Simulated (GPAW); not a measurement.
## Core-hole calculation of the Sc K edge in Sc3SnC (Pm-3m)

Aim: the near-edge shape at the Sc K edge of Sc3SnC (Pm-3m), and what the core hole does to it.

Method: X-ray absorption from dipole matrix elements to empty bands, plane-wave PAW LDA, in GPAW 26.7.0.

## Step 1: The starting structure

Symmetry: Pm-3m, No. 221, cubic system. The conventional cell has a = 4.530 Å, b = 4.530 Å, c = 4.530 Å, α = 90.00°, β = 90.00°, γ = 90.00°. Nearest to Sn lie 12 Sc at 3.20 Å. Nearest to Sc lie 2 C at 2.27 Å and 4 Sn at 3.20 Å and 8 Sc at 3.20 Å. Nearest to C lie 6 Sc at 2.27 Å. Farther neighbours are not listed.

Structure file:

```xyz
5
Lattice="4.5303 0.0000 0.0000 0.0000 4.5303 0.0000 0.0000 0.0000 4.5303" Properties=species:S:1:pos:R:3 pbc="T T T"
Sn    0.0000    0.0000    0.0000
Sc    2.2651    0.0000    2.2651
Sc    2.2651    2.2651    0.0000
Sc    0.0000    2.2651    2.2651
C     2.2651    2.2651    2.2651
```

## Step 2: The field without a hole

A plain self-consistent run shows whether there is a gap, which decides the set-up of the core-hole run.

File scf.py:

```python
import numpy as np
from ase import Atoms
from ase.parallel import parprint, paropen
from gpaw import GPAW, PW, FermiDirac, Mixer, MixerDif, setup_paths
from gpaw.test import gen
setup_paths.insert(0, '.')
gen('Sc', name='nch1s', xcname='LDA', corehole=(1, 0, 0), write_xml=True)
from gpaw.mpi import world
world.barrier()

atoms = Atoms('SnSc3C',
    cell=[[4.53027743, 0, 0],
     [0, 4.53027743, 0],
     [0, 0, 4.53027743]],
    scaled_positions=[[0, 0, 0],
     [0.5, 0, 0.5],
     [0.5, 0.5, 0],
     [0, 0.5, 0.5],
     [0.5, 0.5, 0.5]],
    pbc=True)
atoms.calc = calc = GPAW(legacy_gpaw=True, mode=PW(430, force_complex_dtype=True), xc='LDA', setups={1: 'nch1s'},
    kpts={'size': (6, 6, 6), 'gamma': True}, occupations=FermiDirac(0.05),
    charge=0, mixer=Mixer(0.1, 5, 50), maxiter=150,
    convergence={'density': 0.0001, 'eigenstates': 1e-6}, txt='scf.txt')
energy = atoms.get_potential_energy() + calc.get_reference_energy()
ef = calc.get_fermi_level()
out = dict(energy=energy, fermi=ef, forces=atoms.get_forces().tolist())
parprint(f'all-electron energy {energy:.4f} eV, Fermi level {ef:.4f} eV')
ev = np.array([[calc.get_eigenvalues(k, s) for k in range(len(calc.get_ibz_k_points()))] for s in range(calc.get_number_of_spins())])
out['homo'], out['lumo'], out['counts'] = ev[ev < ef].max(), ev[ev > ef].min(), sorted(set((ev < ef).sum((0, 2)).tolist()))
out['filled'] = (ev[:, 0] < ef).sum(1).tolist()
import json
with paropen('out.json', 'w') as f:
    json.dump(out, f)
```

Launch:

```sh
$ OMP_NUM_THREADS=1 mpirun -n 4 gpaw python scf.py
```

Numbers of over 12 decimals in the logs are rounded to 6 here.

The program printed:

```text
Input parameters:
  convergence: {density: 0.0001,
                eigenstates: 1e-06}
  kpts: {gamma: True,
         size: (6, 6, 6)}
  maxiter: 150
  mixer: {backend: pulay,
          beta: 0.1,
          method: separate,
          nmaxold: 5,
          weight: 50}
  mode: {ecut: 430.0,
         force_complex_dtype: True,
         name: pw}
  occupations: {fixmagmom: False,
                name: fermi-dirac,
                width: 0.05}
  setups: {1: nch1s}

Initialize ...

[... PAW data sets ...]

Reference energy: -231109.273986  # eV

Spin-paired calculation

[... convergence settings ...]
Symmetries present (total): 16
  [... symmetry matrices ...]

216 k-points: 6 x 6 x 6 Monkhorst-Pack grid + [1/12,1/12,1/12]
40 k-points in the irreducible part of the Brillouin zone
       k-points in crystal coordinates                weights
   0:     0.00000000    0.00000000    0.00000000          1/216
   1:     0.00000000    0.16666667    0.00000000          2/216
   2:     0.00000000    0.33333333    0.00000000          2/216
   3:     0.00000000    0.50000000    0.00000000          1/216
   4:     0.16666667    0.00000000    0.00000000          4/216
   5:     0.16666667    0.00000000    0.16666667          4/216
   6:     0.16666667    0.16666667    0.00000000          8/216
   7:     0.16666667    0.16666667    0.16666667          8/216
   8:     0.16666667    0.33333333    0.00000000          8/216
   9:     0.16666667    0.33333333    0.16666667          8/216
          ...
  39:     0.50000000    0.50000000    0.50000000          1/216

Wave functions: Plane wave expansion
  Cutoff energy: 430.000 eV
  Number of coefficients (min, max): 1856, 1924
  Pulay-stress correction: 0.000000 eV/Ang^3 (de/decut=0.000000)
  Using FFTW library
  Wavefunction extrapolation:
    Improved wavefunction reuse through dual PAW basis

Occupation numbers: Fermi-Dirac:
  width: 0.0500  # eV

Eigensolver
   Davidson(niter=2)

Densities:
  Coarse grid: 24*24*24 grid
  Fine grid: 48*48*48 grid
  Total Charge: 0.000000

Density mixing:
  Method: separate
  Backend: pulay
  Linear mixing parameter: 0.1
  old densities: 5
  Width of damping distribution: 1.1
  Damping of long wavelength oscillations: 50

[... Hamiltonian set-up ...]
Number of atoms: 5
Number of atomic orbitals: 52
Number of bands in calculation: 35
Number of valence electrons: 51
Bands to converge: occupied

... initialized

Initializing position-dependent things.

Density initialized from atomic densities
Creating initial wave functions:
  35 bands from LCAO basis set

Positions:
   0 Sn     0.000000    0.000000    0.000000    ( 0.0000,  0.0000,  0.0000)
   1 Sc     2.265139    0.000000    2.265139    ( 0.0000,  0.0000,  0.0000)
   2 Sc     2.265139    2.265139    0.000000    ( 0.0000,  0.0000,  0.0000)
   3 Sc     0.000000    2.265139    2.265139    ( 0.0000,  0.0000,  0.0000)
   4 C      2.265139    2.265139    2.265139    ( 0.0000,  0.0000,  0.0000)

Unit cell:
           periodic     x           y           z      points  spacing
  1. axis:    yes    4.530277    0.000000    0.000000    24     0.1888
  2. axis:    yes    0.000000    4.530277    0.000000    24     0.1888
  3. axis:    yes    0.000000    0.000000    4.530277    24     0.1888

  Lengths:   4.530277   4.530277   4.530277
  Angles:   90.000000  90.000000  90.000000

Effective grid spacing dv^(1/3) = 0.1888

iter:   1   -38.484698
iter:   2   -36.240230   -0.10  -1.20
iter:   3   -34.584933   +0.40  -1.29
iter:   4   -34.660778   -0.48  -1.66
iter:   5   -34.708592   -0.69  -1.63
iter:   6   -34.845451   -0.70  -1.60
iter:   7   -34.858368   -1.15  -2.09
iter:   8   -34.851232c  -1.54  -2.09
iter:   9   -34.889850   -1.71  -2.09
iter:  10   -34.862569   -2.16  -2.06
iter:  11   -35.189053   -0.36  -2.06
iter:  12   -34.709167   -1.52  -1.89
iter:  13   -34.690929   -1.93  -2.42
iter:  14   -34.692973c  -2.43  -2.78
iter:  15   -34.693110c  -3.22  -2.83
iter:  16   -34.704631c  -2.47  -2.88
iter:  17   -34.694337c  -3.18  -2.68
iter:  18   -34.692558c  -2.88  -3.00
iter:  19   -34.692941c  -3.28  -3.56
iter:  20   -34.693009c  -3.78  -3.49
iter:  21   -34.692956c  -4.40  -3.45
iter:  22   -34.693056c  -4.14  -3.57
iter:  23   -34.692956c  -4.82  -3.66
iter:  24   -34.692952c  -5.33  -4.00c
iter:  25   -34.693024c  -4.55  -4.08c
iter:  26   -34.692945c  -4.66  -3.78
iter:  27   -34.692947c  -5.40  -4.56c
iter:  28   -34.692951c  -6.03c -4.71c

Converged after 28 iterations.

Dipole moment: (-0.000000, -0.000000, -0.000000) |e|*Ang

Energy contributions relative to reference atoms: (reference = -231109.273986)

Kinetic:         +7.042472
Potential:       -7.161206
External:        +0.000000
XC:             -35.163666
Entropy (-ST):   -0.022248
Local:           +0.600572
SIC:             +0.000000
--------------------------
Free energy:    -34.704075
Extrapolated:   -34.692951

Showing only first 2 kpts
 Kpt  Band  Eigenvalues  Occupancy
  0    23      6.39408    2.00000
  0    24      6.94987    1.99996
  0    25      6.94988    1.99996
  0    26      6.94988    1.99996

  1    23      6.57861    2.00000
  1    24      6.57861    2.00000
  1    25      6.60049    2.00000
  1    26      7.03029    1.99978

Fermi level: 7.48571

No gap
No difference between direct/indirect transitions

Forces in eV/Ang:
  0 Sn   -0.00000    0.00000   -0.00000
  1 Sc   -0.00000    0.00000   -0.00000
  2 Sc    0.00000    0.00000   -0.00000
  3 Sc   -0.00000    0.00000    0.00000
  4 C     0.00000    0.00000    0.00000
Scalar-relativistic atomic LDA calculation for Sc (Scandium, Z=21)
Core hole in 1s state (1s occupation: 2.0)
600 radial gridpoints.
|------------------------------------------------|
|------------------------------------------------|
[... the atom generator's iteration count ...]

Energy contributions:
-------------------------
Kinetic:     +767.457608
XC:           -37.092069
Potential:  -1492.606323
-------------------------
Total:       -762.240784

state      eigenvalue         ekin         rmax
-----------------------------------------------
1s^2.0 :  -161.115533   213.479235        0.048
2s^2.0 :   -17.378234    36.310250        0.284
2p^6.0 :   -14.259882    35.282801        0.232
3s^2.0 :    -2.010394     7.346128        0.926
3p^6.0 :    -1.233599     6.170333        0.967
3d^1.0 :    -0.125875     2.904225        1.096
4s^2.0 :    -0.157729     0.781674        3.069
4p^0.0 :    -0.055869     0.428549        4.035
-----------------------------------------------
(units: Bohr and Hartree)

Generating PAW setup
Kinetic energy of the core from tauc = 714.815722
Cutoffs:
rc(s)=2.320
rc(p)=2.420
rc(d)=2.260
rc(vbar)=2.260
rc(comp)=2.320
rc(nct)=2.420

Kinetic energy of the core states: 711.275779
Charge: 0.0
Core electrons: 10.0
Valence electrons: 11.0
Pseudo-core charge: 0.000003
Shape function alpha=1.858
Pseudo-electron charge 5.370589
state    eigenvalue         norm
--------------------------------
3s(2) :    -2.010394     0.485647
4s(2) :    -0.157729     0.974367
3p(6) :    -1.233599     0.308068
4p(0) :    -0.055869     0.980668
3d(1) :    -0.125875     0.602148
*d    :     0.874125
--------------------------------

Diagonalizing with gridspacing h=0.050

state   all-electron     PAW
-------------------------------
3s:      -2.010394    -2.010857
3p:      -1.233599    -1.234662
3d:      -0.125875    -0.126424
*f:                    0.063053
-------------------------------
all-electron energy -231143.9669 eV, Fermi level 7.4857 eV
```

The job ended after 23 s (4 MPI ranks of Intel Xeon Platinum 8375C at 2.90GHz (Ice Lake), shared host; peak memory 0.22 GiB; 91 s of CPU time).

The mesh shows no gap, so the system is treated as a metal and the core electron is put at the Fermi level (neutral cell).

## Step 3: Spectrum without a core hole, Sc atom 2

This cheap baseline ignores the attraction of the hole: it shows the absorber's empty states as they are in the ground state. The data set with a hole of occupation 0 only carries the core orbital.

The absorber has 2 C at 2.27 Å (linear, site symmetry 4/mmm).

File xas.py:

```python
import numpy as np
from ase import Atoms
from ase.parallel import parprint, paropen
from gpaw import GPAW, PW, FermiDirac, Mixer, MixerDif, setup_paths
from gpaw.test import gen
setup_paths.insert(0, '.')
gen('Sc', name='nch1s', xcname='LDA', corehole=(1, 0, 0), write_xml=True)
from gpaw.mpi import world
world.barrier()

atoms = Atoms('SnSc3C',
    cell=[[4.53027743, 0, 0],
     [0, 4.53027743, 0],
     [0, 0, 4.53027743]],
    scaled_positions=[[0, 0, 0],
     [0.5, 0, 0.5],
     [0.5, 0.5, 0],
     [0, 0.5, 0.5],
     [0.5, 0.5, 0.5]],
    pbc=True)
atoms.calc = calc = GPAW(legacy_gpaw=True, mode=PW(430, force_complex_dtype=True), xc='LDA', setups={1: 'nch1s'},
    kpts={'size': (8, 8, 8), 'gamma': True}, occupations=FermiDirac(0.1),
    charge=0, mixer=Mixer(0.1, 5, 50), maxiter=150,
    convergence={'density': 0.0001, 'eigenstates': 1e-6}, txt='scf.txt')
energy = atoms.get_potential_energy() + calc.get_reference_energy()
ef = calc.get_fermi_level()
out = dict(energy=energy, fermi=ef, forces=atoms.get_forces().tolist())
parprint(f'all-electron energy {energy:.4f} eV, Fermi level {ef:.4f} eV')
ev = np.array([[calc.get_eigenvalues(k, s) for k in range(len(calc.get_ibz_k_points()))] for s in range(calc.get_number_of_spins())])
out['homo'], out['lumo'], out['counts'] = ev[ev < ef].max(), ev[ev > ef].min(), sorted(set((ev < ef).sum((0, 2)).tolist()))
out['filled'] = (ev[:, 0] < ef).sum(1).tolist()

from ase.units import Ha
from gpaw.xas import dipole_matrix_elements
nb = int(calc.get_number_of_electrons() / 2) + 73
top, nb = nb, nb + 8 + nb // 12
nscf = calc.fixed_density(kpts={'size': (5, 5, 5), 'gamma': True}, nbands=nb,
    convergence={'bands': top, 'eigenstates': 5e-3}, maxiter=60, txt='nscf.txt')
cell = atoms.cell.array
ops = [cell.T @ U.T @ np.linalg.inv(cell.T) for U in nscf.wfs.kd.symmetry.op_scc]
E = np.arange(-25, 34, 0.1)
fwhm = np.interp(E, [4, 25], [0.9, 3.5])
Y, X, zero, highest = 0, 0, 1e9, 1e9
for spin in range(nscf.get_number_of_spins()):
    wfs = nscf.wfs
    mine = wfs.bd.get_slice()  # this rank's bands
    A = dipole_matrix_elements(wfs.setups[1])
    eps = np.zeros((wfs.kd.nibzkpts, nb))
    d = np.zeros((3, A.shape[1], wfs.kd.nibzkpts, nb), complex)
    for kpt in wfs.kpt_u:
        if kpt.s == spin and 1 in kpt.P_ani:
            eps[kpt.k, mine] = kpt.eps_n * Ha
            d[:, :, kpt.k, mine] = (kpt.weight * wfs.nspins / 2) ** 0.5 * np.inner(A, kpt.P_ani[1])
    world.sum(eps)
    world.sum(d)
    T = np.einsum('amkn,bmkn->abkn', d, d.conj()).real
    T = sum(np.einsum('ai,ijkn,bj->abkn', R, T, R) for R in ops) / len(ops)
    empty = eps > ef
    zero, highest = min(zero, eps[empty].min()), min(highest, eps[:, top - 1].min())
    lines = [(eps, T, empty)] if spin == 0 else lines + [(eps, T, empty)]
for eps, T, empty in lines:
    f = np.einsum('aakn->akn', T).reshape(3, -1)
    x = eps.ravel() - zero
    w = np.interp(x, E, fwhm) / 2.35482
    g = np.exp(-0.5 * ((E[:, None] - x) / w) ** 2) / (w * (2 * np.pi) ** 0.5)
    Y = Y + (f * empty.ravel()) @ g.T
    X = X + (f * ~empty.ravel()) @ g.T
out.update(E=E.round(2).tolist(), xas=Y.tolist(), xes=X.tolist(), zero=zero, valid=highest - zero, nk=len(eps), nb=nb)
for i in range(0, len(E), 10):
    parprint(f'{E[i]:7.2f}', *(f'{v:10.3e}' for v in Y[:, i]))
import json
with paropen('out.json', 'w') as f:
    json.dump(out, f)
```

Launch:

```sh
$ OMP_NUM_THREADS=1 mpirun -n 4 gpaw python xas.py
```

The program printed:

```text
Input parameters:
  convergence: {density: 0.0001,
                eigenstates: 1e-06}
  kpts: {gamma: True,
         size: (8, 8, 8)}
  maxiter: 150
  mixer: {backend: pulay,
          beta: 0.1,
          method: separate,
          nmaxold: 5,
          weight: 50}
  mode: {ecut: 430.0,
         force_complex_dtype: True,
         name: pw}
  occupations: {fixmagmom: False,
                name: fermi-dirac,
[...]
*d    :     0.874125
--------------------------------

Diagonalizing with gridspacing h=0.050

state   all-electron     PAW
-------------------------------
3s:      -2.010394    -2.010857
3p:      -1.233599    -1.234662
3d:      -0.125875    -0.126424
*f:                    0.063053
-------------------------------
all-electron energy -231143.9724 eV, Fermi level 7.4764 eV
[...]
32.00  1.206e-06  1.053e-06  1.206e-06
  33.00  1.124e-06  1.101e-06  1.124e-06
[key lines of the parts left out:]
Converged after 30 iterations.
Dipole moment: (-0.000000, -0.000000, -0.000000) |e|*Ang
Free energy:    -34.738716
Fermi level: 7.47636
```

It took 53 s on 4 MPI ranks; peak memory 0.3 GiB; 3.5 min of CPU time.

The Sc K spectrum, Sc atom 2, no core hole (energy from the lowest empty level; intensity scaled to a mean of 1 over the first 20 eV):

```csv
E (eV),intensity
-2.00,0.00
-1.25,0.00
-0.50,0.03
0.25,0.25
1.00,0.60
1.75,0.38
2.50,0.41
3.25,0.35
4.00,0.38
4.75,0.41
5.50,0.37
6.25,0.68
7.00,1.26
7.75,1.16
8.50,1.08
9.25,1.14
10.00,1.41
10.75,1.50
11.50,1.29
12.25,1.10
13.00,1.22
13.75,1.38
14.50,1.39
15.25,1.37
16.00,1.38
16.75,1.38
17.50,1.31
18.25,1.23
19.00,1.20
19.75,1.24
20.50,1.31
21.25,1.35
22.00,1.33
22.75,1.29
23.50,1.27
24.25,1.30
25.00,1.39
25.75,1.54
26.50,1.72
27.25,1.88
28.00,1.98
28.75,2.03
29.50,2.01
30.25,1.94
31.00,1.85
31.75,1.77
```

Main maxima below 30 eV (height): 1.1 eV (0.61), 4.5 eV (0.45), 7.2 eV (1.30), 10.6 eV (1.52), 14.2 eV (1.40), 21.3 eV (1.35) and 28.9 eV (2.03). A K edge sees empty p states, which here mix into the lowest empty bands, so that weight starts at the zero.

The same matrix elements for filled bands give the Sc K emission of Sc atom 2 (ground-state approximation; energy from the lowest empty level, largest value 1):

```csv
E (eV),emission
-24.00,0.00
-23.25,0.00
-22.50,0.00
-21.75,0.00
-21.00,0.02
-20.25,0.00
-19.50,0.00
-18.75,0.00
-18.00,0.00
-17.25,0.00
-16.50,0.00
-15.75,0.00
-15.00,0.00
-14.25,0.00
-13.50,0.00
-12.75,0.00
-12.00,0.00
-11.25,0.00
-10.50,0.04
-9.75,0.23
-9.00,0.23
-8.25,0.09
-7.50,0.14
-6.75,0.02
-6.00,0.00
-5.25,0.00
-4.50,0.10
-3.75,0.27
-3.00,0.41
-2.25,0.92
-1.50,0.51
-0.75,0.05
0.00,0.02
0.75,0.00
1.50,0.00
2.25,0.00
3.00,0.00
```

Emission maxima: -9.4 eV (0.29), -7.6 eV (0.15) and -2.0 eV (1.00).

## Step 4: Reference energy of the supercell

The photon energy needs a difference of total energies, so the cell and mesh of the coming hole run are first run without a hole.

Edit scf.py of step 2 so:

```diff
@@ -10,14 +10,19 @@
 
-atoms = Atoms('SnSc3C',
-    cell=[[4.53027743, 0, 0],
-     [0, 4.53027743, 0],
-     [0, 0, 4.53027743]],
+atoms = Atoms('Sn2Sc6C2',
+    cell=[[4.53027743, 0, 4.53027743],
+     [0, 4.53027743, 4.53027743],
+     [-4.53027743, 0, 4.53027743]],
     scaled_positions=[[0, 0, 0],
      [0.5, 0, 0.5],
+     [0.5, 0, 0],
+     [0, 0, 0.5],
+     [0, 0.5, 0.5],
      [0.5, 0.5, 0],
-     [0, 0.5, 0.5],
-     [0.5, 0.5, 0.5]],
+     [0, 0.5, 0],
+     [0.5, 0.5, 0.5],
+     [0.25, 0.5, 0.75],
+     [0.75, 0.5, 0.25]],
     pbc=True)
-atoms.calc = calc = GPAW(legacy_gpaw=True, mode=PW(430, force_complex_dtype=True), xc='LDA', setups={1: 'nch1s'},
-    kpts={'size': (6, 6, 6), 'gamma': True}, occupations=FermiDirac(0.05),
+atoms.calc = calc = GPAW(legacy_gpaw=True, mode=PW(430, force_complex_dtype=True), xc='LDA', setups={2: 'nch1s'},
+    kpts={'size': (5, 5, 5), 'gamma': True}, occupations=FermiDirac(0.1),
     charge=0, mixer=Mixer(0.1, 5, 50), maxiter=150,
```

Launch:

```sh
$ OMP_NUM_THREADS=1 mpirun -n 4 gpaw python scf.py
```

The program printed:

```text
Input parameters:
  convergence: {density: 0.0001,
                eigenstates: 1e-06}
  kpts: {gamma: True,
         size: (5, 5, 5)}
  maxiter: 150
  mixer: {backend: pulay,
          beta: 0.1,
          method: separate,
          nmaxold: 5,
          weight: 50}
  mode: {ecut: 430.0,
         force_complex_dtype: True,
         name: pw}
  occupations: {fixmagmom: False,
                name: fermi-dirac,
[...]
4s(2) :    -0.157729     0.974367
3p(6) :    -1.233599     0.308068
4p(0) :    -0.055869     0.980668
3d(1) :    -0.125875     0.602148
*d    :     0.874125
--------------------------------

Diagonalizing with gridspacing h=0.050

state   all-electron     PAW
-------------------------------
3s:      -2.010394    -2.010857
3p:      -1.233599    -1.234662
3d:      -0.125875    -0.126424
*f:                    0.063053
-------------------------------
all-electron energy -462287.9539 eV, Fermi level 7.4764 eV
[key lines of the parts left out:]
Converged after 37 iterations.
Dipole moment: (0.000000, -0.000000, -0.000000) |e|*Ang
Free energy:    -69.482089
Fermi level: 7.47638
```

Wall time 66 s (4 MPI ranks); peak memory 0.31 GiB.

Reference energy: -462287.954 eV with the cores included.

[end of part 1 of 3]

[Banner, clock and machine lines of the logs are left out without a mark of their own.]

[Logs are printed without paths, hosts, clocks, repeated set-up lines and the standing remarks that a program may print on its own settings, such as how far it seeks lower states.]

[Hosts, paths, dates, database ids (printed as entryN), source tags and the programs' standing remarks are cut or masked in the printed files.]

[Lists of maxima count a maximum above −3 eV only where it reaches 4 % of the highest in the window and stands out from its surroundings by 2 % of it (1.5 % where it reaches 55 %); shoulders and weaker maxima are passed over, and of the rest the first, up to two pre-edge ones and the few strongest are named.]
